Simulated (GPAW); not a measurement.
# Calculated records

```json
{"subject": "How the form of the self-energy moves the gap of SnS (puckered monolayer (GeS type))", "lattice_ang": [[4.0237, 0.0, 0.0], [0.0, 3.9775, 0.0], [0.0, 0.0, 13.4]], "atoms": [["Sn", 0.0685, 0.0, 0.6087], ["S", 0.5315, 0.5, 0.5805], ["Sn", 0.5685, 0.5, 0.3913], ["S", 0.0315, 0.0, 0.4195]], "method": "DFT, LDA, plane waves, PAW (and 3 further levels or steps)", "program": "GPAW 26.7.0", "settings_of_one_run": "cutoff 450 eV, GPAW PAW setups 1.2.1 data release, 6×6×1 k-mesh, nbands 358", "cost": "4 runs, 19 min in all on 4 MPI ranks of Arm Neoverse V1, shared host (the runs of this entry)", "notes": "The structure was relaxed with LDA. Limits: no spin-orbit coupling. Bands and cutoff are finite, so the gap is not at the basis limit. The miss can reach some tenths of an eV and take either sign; the mesh is an error of its own.", "results": {"one_shot_hse06": "2.042 eV", "g0w0_extrapolated_in_the_cutoff": "2.319 eV", "one_shot_hartree_fock": "6.657 eV", "known_limits": "not at the basis limit; no spin-orbit coupling"}}
```

[Paths, hosts, dates, memory and timing lines, banners, echoed tables and standing remarks are left out of the program output.]

[Logs are printed without paths, hosts, clocks, repeated set-up lines and the standing remarks that a program may print on its own settings, such as how far it seeks lower states.]

[Runs of the session that timed out or met a known fault of the program may be left out.]

[Hosts, paths, dates, database ids (printed as entryN), source tags and the programs' standing remarks are cut or masked in the printed files.]
